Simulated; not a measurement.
# Amorphous Si: valence band and core levels, part 4 of 6

Wanted: XPS lines and valence band of amorphous Si, from a random start taken through short hot and cool dynamics.

DFT, LDA, plane-wave PAW, default files, scalar-relativistic.

So far. Step 4 (Dynamics at 300 K): Beyond half the shortest lattice vector, 4.2 Å, g(r) counts periodic images.

### Step 5. Relaxing the atoms

The atoms that the input leaves free are moved downhill until their forces fall under the threshold; the cell stays fixed.

The quenched cell is relaxed to a local minimum.

Contents of input.yaml:

```yaml
crystal:
  lattice:
    - [8.4978037057, 0.0, 0.0]
    - [0.0, 8.4978037057, 0.0]
    - [0.0, 0.0, 8.4978037057]
  atoms:
    - { symbol: Si, position: [0.5404505166, 0.2842722666, 0.5958377248] }
    - { symbol: Si, position: [0.0849184164, 0.565544422, 0.5377807126] }
    - { symbol: Si, position: [0.3511980367, 0.116204938, 0.2412881139] }
    - { symbol: Si, position: [0.6806296511, 0.7053789074, 0.0259203776] }
    - { symbol: Si, position: [0.6972605126, 0.8066185955, 0.3665704779] }
    - { symbol: Si, position: [0.7098224417, 1.1098732917, 0.4274772921] }
    - { symbol: Si, position: [0.8383610047, 0.5589732338, 0.3684426204] }
    - { symbol: Si, position: [0.5782038858, 1.0915580306, 0.0778159949] }
    - { symbol: Si, position: [0.6299221128, 0.3151145277, -0.1072413875] }
    - { symbol: Si, position: [0.2506270559, 0.7986531832, 0.5631252392] }
    - { symbol: Si, position: [0.8617575758, 0.8259936893, 0.6128308922] }
    - { symbol: Si, position: [0.4266235689, 0.5495037514, 0.5145586207] }
    - { symbol: Si, position: [0.6064218655, 0.6419383603, 0.7387258246] }
    - { symbol: Si, position: [0.5579804869, 0.5603788015, 0.2678383049] }
    - { symbol: Si, position: [0.5853068268, 0.9070185849, 0.6317834515] }
    - { symbol: Si, position: [0.3749138618, 0.074466658, 0.5438433791] }
    - { symbol: Si, position: [0.1875314793, 0.289083982, 0.574982023] }
    - { symbol: Si, position: [-0.0221991617, 0.3599254956, 0.2008953281] }
    - { symbol: Si, position: [0.7093871413, 1.3148883443, 0.2489957573] }
    - { symbol: Si, position: [0.3570667867, 0.4686215155, -0.2214310417] }
    - { symbol: Si, position: [0.8337450953, 0.1745554058, 0.6664555256] }
    - { symbol: Si, position: [1.0593826779, 0.0880378766, 0.2496733373] }
    - { symbol: Si, position: [0.7423327992, 0.952107567, -0.1450460524] }
    - { symbol: Si, position: [1.0641340594, 1.0195766385, 0.5293906915] }
    - { symbol: Si, position: [1.0244411088, 0.439976797, 0.7830176072] }
    - { symbol: Si, position: [0.2573437609, 0.4059206264, 0.3001149106] }
    - { symbol: Si, position: [0.7896775298, 0.4528916957, 0.6203937688] }
    - { symbol: Si, position: [0.7982712728, 0.9535835031, 0.1458542297] }
    - { symbol: Si, position: [0.840395318, 0.4856254395, -0.0013803553] }
    - { symbol: Si, position: [0.4142156854, 0.4034937464, 0.0797345828] }
kpoints:
  mp_grid: { grid: [2, 2, 2] }
scf:
  occupations: { method: fermi_dirac, width: 0.03 }
  n_extra_bands: 23
hamiltonian:
  xc: lda
  pseudopotentials: { kind: paw }
output:
  forces: true
relax:
  f_tol: 0.05
  max_steps: 60
```

The run is started by

```sh
dft run input.yaml --threads 8 --pin off --max-ram 40960MiB --backend cuda --events-out ev --progress --plain --runs-dir out
```

Numbers of over 12 decimals in the logs are rounded to 6 here.

The log of the run:

```text
[...]
Crystal: 30 atoms, lattice volume = 613.649 Å³
Basis set: ecut = 420 eV, 11981 PW (Γ)
Bands: 83, of which v1, the nominal top of the filled ones, is band 60 counted from 1 (59 counted from 0)
Symmetry: 1 space group operations
[...]
k-points: 8
[...]
SCF iter   1: F=—  HF=-18241.667423 eV  |F-HF|=—  |Δ(HF+E_count)|=         —  Δρ=5.16e-3  dr2=3.00e-1  ethr=1.77e-3  ⟨swp⟩=8.9  Hψ=3956  notcnv=0  defer=6
[...]
SCF iter   2: F=—  HF=-18241.612477 eV  |F-HF|=—  |Δ(HF+E_count)|=   5.49e-2  Δρ=2.04e-3  dr2=5.73e-2  ethr=2.50e-4  ⟨swp⟩=3.6  Hψ=1394  notcnv=0  defer=92
[...]
SCF iter   6: F=-18241.596704 eV  HF=-18241.596707 eV  |F-HF|=2.30e-6  |Δ(HF+E_count)|=   9.90e-6  Δρ=1.41e-5  dr2=3.11e-6  ethr=4.47e-8  ⟨swp⟩=3.0  Hψ=2585  notcnv=0
SCF 1 converged in 6 iterations: F = -18241.596704 eV  dr2 = 3.11e-6
[...]
relax step   1: F+E_penalty+E_count = -18241.59670421 eV  Δ(F+E_penalty+E_count) = +0.000e0 eV  max|allowed force component| = 1.178e0 eV/Å  Δτ_max = 0.0000 Å  (6 SCF iters, dr2 threshold 6.25e-5 eV, accepted)
[...]
SCF 2 converged in 6 iterations: F = -18243.041007 eV  dr2 = 8.43e-6
[...]
relax step   2: F+E_penalty+E_count = -18243.04100676 eV  Δ(F+E_penalty+E_count) = -1.444e0 eV  max|allowed force component| = 8.214e-1 eV/Å  Δτ_max = 0.1483 Å  (6 SCF iters, dr2 threshold 8.67e-5 eV, accepted)
[...]
SCF 3 converged in 6 iterations: F = -18244.174454 eV  dr2 = 8.64e-6
[...]
relax step   3: F+E_penalty+E_count = -18244.17445358 eV  Δ(F+E_penalty+E_count) = -1.133e0 eV  max|allowed force component| = 5.937e-1 eV/Å  Δτ_max = 0.1974 Å  (6 SCF iters, dr2 threshold 4.22e-5 eV, accepted)
[... from here on, the SCF cycles and remarks between the steps are left out ...]
relax step   4: F+E_penalty+E_count = -18244.73730107 eV  Δ(F+E_penalty+E_count) = -5.628e-1 eV  max|allowed force component| = 5.112e-1 eV/Å  Δτ_max = 0.2000 Å  (5 SCF iters, dr2 threshold 1.00e-4 eV, accepted)
relax step   5: F+E_penalty+E_count = -18245.20752683 eV  Δ(F+E_penalty+E_count) = -4.702e-1 eV  max|allowed force component| = 5.356e-1 eV/Å  Δτ_max = 0.1950 Å  (6 SCF iters, dr2 threshold 1.00e-4 eV, accepted)
relax step   6: F+E_penalty+E_count = -18245.48984722 eV  Δ(F+E_penalty+E_count) = -2.823e-1 eV  max|allowed force component| = 5.144e-1 eV/Å  Δτ_max = 0.1948 Å  (6 SCF iters, dr2 threshold 1.00e-4 eV, accepted)
relax step   8: F+E_penalty+E_count = -18245.99206115 eV  Δ(F+E_penalty+E_count) = -2.874e-1 eV  max|allowed force component| = 4.204e-1 eV/Å  Δτ_max = 0.1948 Å  (5 SCF iters, dr2 threshold 5.07e-5 eV, accepted)
relax step  10: F+E_penalty+E_count = -18246.44840537 eV  Δ(F+E_penalty+E_count) = -1.869e-1 eV  max|allowed force component| = 2.630e-1 eV/Å  Δτ_max = 0.2000 Å  (5 SCF iters, dr2 threshold 1.00e-4 eV, accepted)
relax step  12: F+E_penalty+E_count = -18246.59678445 eV  Δ(F+E_penalty+E_count) = -6.223e-2 eV  max|allowed force component| = 2.595e-1 eV/Å  Δτ_max = 0.2000 Å  (6 SCF iters, dr2 threshold 1.90e-5 eV, accepted)
relax step  14: F+E_penalty+E_count = -18246.66864983 eV  Δ(F+E_penalty+E_count) = -2.179e-2 eV  max|allowed force component| = 8.440e-2 eV/Å  Δτ_max = 0.0888 Å  (7 SCF iters, accepted)
relax step  16: F+E_penalty+E_count = -18246.68149080 eV  Δ(F+E_penalty+E_count) = -3.973e-3 eV  max|allowed force component| = 6.862e-2 eV/Å  Δτ_max = 0.0353 Å  (6 SCF iters, accepted)
relax step  18: F+E_penalty+E_count = -18246.68673992 eV  Δ(F+E_penalty+E_count) = -2.462e-3 eV  max|allowed force component| = 2.592e-2 eV/Å  Δτ_max = 0.0218 Å  (6 SCF iters, accepted)
relax step  20: F+E_penalty+E_count = -18246.69505501 eV  Δ(F+E_penalty+E_count) = -4.485e-3 eV  max|allowed force component| = 6.747e-2 eV/Å  Δτ_max = 0.0968 Å  (7 SCF iters, accepted)
relax step  22: F+E_penalty+E_count = -18246.52782558 eV  Δ(F+E_penalty+E_count) = +1.712e-1 eV  max|allowed force component| = 4.475e-1 eV/Å  Δτ_max = 0.2000 Å  (7 SCF iters, dr2 threshold 5.36e-6 eV, rejected (line search))
[...]
relax step  24: F+E_penalty+E_count = -18246.70815112 eV  Δ(F+E_penalty+E_count) = -3.130e-3 eV  max|allowed force component| = 3.789e-2 eV/Å  Δτ_max = 0.0438 Å  (7 SCF iters, accepted)
[...]
E_nonlocal   = 810.633903
  E_hartree    = 686.997957
  E_xc         = -1651.442240
  E_vxc        = -1422.437595  (∫ρ·V_xc dr)
  E_paw        = -14577.667464  (= ΣΔE_a)
  E_vpaw       = -80.088676  (= ΣTr[D̂ρ^β])
  E_aug_tail   = 0.000180  (compensation charges beyond the density's cutoff)
  E_ewald      = -2921.461692
  E_core_change = 2.529922  (= ΣΔE_core)
  E_smearing   = -0.021295  (= −TS)
  E_closure    = -0.000000  (closes the sum)
  Σ components = -18246.708151   (vs F -18246.708151, Δ=0.00e0)
--- Forces (eV/Å), atoms counted from 1 ---
  atom   1  Si    -0.00081466     0.02047200    -0.00103796
  atom   2  Si    -0.02043062    -0.00918098     0.00003790
  atom   3  Si     0.00742205    -0.00066812     0.00599681
  atom   4  Si     0.01031063    -0.00021563     0.01714313
  atom   5  Si     0.00456804    -0.01996847    -0.00701905
  atom   6  Si    -0.01114311     0.01044543    -0.01344937
  atom   7  Si    -0.00150977     0.02494133     0.01066524
  atom   8  Si     0.00745991     0.01118090     0.00753117
  atom   9  Si     0.00734581    -0.01160963     0.00688026
  atom  10  Si     0.00786353     0.01680559    -0.00366426
  atom  11  Si     0.01667721    -0.01863963    -0.00625405
  atom  12  Si    -0.00598920    -0.00623270    -0.00093737
  atom  13  Si    -0.00465128    -0.00858572    -0.01198740
  atom  14  Si     0.00434989    -0.00725755    -0.01581458
  atom  15  Si     0.01540181     0.01541434     0.00668166
  atom  16  Si    -0.01294965     0.00192206    -0.00233086
  atom  17  Si     0.00772672    -0.00126657    -0.00600046
  atom  18  Si    -0.01574889    -0.02069181    -0.02487473
  atom  19  Si     0.01714608     0.00336193     0.00815175
  atom  20  Si    -0.00549525    -0.01062066     0.00210396
  atom  21  Si     0.01857519    -0.01063642    -0.00751938
  atom  22  Si     0.00711386     0.01869552     0.00910220
  atom  23  Si    -0.00717011     0.00803187    -0.00315991
  atom  24  Si     0.00609983    -0.00612272     0.01296812
  atom  25  Si    -0.03789237     0.01021882    -0.00548722
  atom  26  Si    -0.01160853     0.00288742     0.00204428
  atom  27  Si     0.00590379    -0.00046370     0.01192434
  atom  28  Si    -0.00921987    -0.00980232    -0.00557832
  atom  29  Si     0.00405271     0.00185501     0.01138622
  atom  30  Si    -0.00337665    -0.00425320     0.00253991
  max |Σ_I F_I| component: 4.20e-5 eV/Å
--- Relaxed structure (24 steps of the walk, 23 accepted, 0 SCFs on fresh bases) ---
  F+E_penalty+E_count = -18246.70815112 eV   max|allowed force component| = 3.789e-2 eV/Å
  atoms:
    - { symbol: Si, position: [0.558655, 0.300366, 0.649353] }
    - { symbol: Si, position: [0.038899, 0.626693, 0.577873] }
    - { symbol: Si, position: [0.323899, 0.090638, 0.264871] }
    - { symbol: Si, position: [0.734429, 0.667897, 0.035245] }
    - { symbol: Si, position: [0.689560, 0.857348, 0.410405] }
    - { symbol: Si, position: [0.702055, 1.133445, 0.487871] }
    - { symbol: Si, position: [0.855734, 0.580774, 0.373336] }
    - { symbol: Si, position: [0.571132, 1.089402, 0.119320] }
    - { symbol: Si, position: [0.613257, 0.277915, -0.081242] }
    - { symbol: Si, position: [0.291413, 0.727345, 0.579277] }
    - { symbol: Si, position: [0.875178, 0.837621, 0.618690] }
    - { symbol: Si, position: [0.362901, 0.525957, 0.407963] }
    - { symbol: Si, position: [0.616127, 0.666728, 0.782967] }
    - { symbol: Si, position: [0.578307, 0.548581, 0.232299] }
    - { symbol: Si, position: [0.558446, 0.907658, 0.654057] }
    - { symbol: Si, position: [0.327841, 0.043417, 0.544809] }
    - { symbol: Si, position: [0.289038, 0.342552, 0.609216] }
    - { symbol: Si, position: [-0.038578, 0.335272, 0.212684] }
    - { symbol: Si, position: [0.686242, 1.293442, 0.272566] }
    - { symbol: Si, position: [0.369513, 0.546736, -0.214309] }
    - { symbol: Si, position: [0.915288, 0.179257, 0.656328] }
    - { symbol: Si, position: [1.028758, 0.060333, 0.225361] }
    - { symbol: Si, position: [0.769396, 1.013673, -0.176378] }
    - { symbol: Si, position: [1.056989, 1.008762, 0.498326] }
    - { symbol: Si, position: [1.003065, 0.417447, 0.748631] }
    - { symbol: Si, position: [0.239012, 0.356924, 0.230910] }
    - { symbol: Si, position: [0.751852, 0.490609, 0.615830] }
    - { symbol: Si, position: [0.800997, 0.929374, 0.094039] }
    - { symbol: Si, position: [0.852255, 0.424647, -0.023154] }
    - { symbol: Si, position: [0.408462, 0.438964, 0.031106] }
```

Elapsed: 7.1 s, on 1 × NVIDIA GB200 with 8 threads of Arm Neoverse V2, shared host; peak memory 1.2 GiB; 24 s of CPU time.

Relaxation path (22 of 24):

| step | energy less that of the first step (eV) | largest force component (eV/Å) |
| --- | --- | --- |
| 1 | 0.0000 | 1.1777 |
| 2 | -1.4443 | 0.8214 |
| 3 | -2.5778 | 0.5937 |
| 4 | -3.1406 | 0.5112 |
| 5 | -3.6108 | 0.5356 |
| 6 | -3.8931 | 0.5144 |
| 8 | -4.3954 | 0.4204 |
| 9 | -4.6648 | 0.4698 |
| 10 | -4.8517 | 0.2630 |
| 11 | -4.9378 | 0.2462 |
| 12 | -5.0001 | 0.2595 |
| 13 | -5.0502 | 0.1083 |
| 14 | -5.0719 | 0.0844 |
| 15 | -5.0808 | 0.0519 |
| 16 | -5.0848 | 0.0686 |
| 17 | -5.0876 | 0.0504 |
| 19 | -5.0939 | 0.0408 |
| 20 | -5.0984 | 0.0675 |
| 21 | -5.1023 | 0.0732 |
| 22 | -4.9311 | 0.4475 |
| 23 | -5.1083 | 0.0556 |
| 24 | -5.1114 | 0.0379 |

Relaxation step 22 was tried and not accepted.

The atoms that moved most (Å):

| atom | dx | dy | dz | length |
| --- | --- | --- | --- | --- |
| Si12 | -0.541 | -0.200 | -0.906 | 1.074 |
| Si17 | 0.863 | 0.454 | 0.291 | 1.017 |
| Si26 | -0.156 | -0.416 | -0.588 | 0.737 |
| Si2 | -0.391 | 0.520 | 0.341 | 0.734 |
| Si10 | 0.347 | -0.606 | 0.137 | 0.711 |
| Si21 | 0.693 | 0.040 | -0.086 | 0.699 |
| Si20 | 0.106 | 0.664 | 0.061 | 0.675 |
| Si23 | 0.230 | 0.523 | -0.266 | 0.630 |

Numbers from this step:

- free energy: -18246.7082 eV
- energy at zero smearing: -18246.6975 eV
- smearing term TS: 0.02130 eV
- Fermi energy: 5.859 eV

The relaxation ends 170 meV an atom lower, with a largest force component of 0.038 eV/Å.

(Part 4 of 6 ends here.)

[Logs are printed without paths, hosts, clocks, repeated set-up lines and the standing remarks that a program may print on its own settings, such as how far it seeks lower states.]

[Hosts, paths, dates, database ids (printed as entryN), source tags and the programs' standing remarks are cut or masked in the printed files.]

[Maps of the electrostatic potential energy from the program leave out the sawtooth potential of an applied field or a dipole correction, so their vacuum need not be flat; work functions include it.]
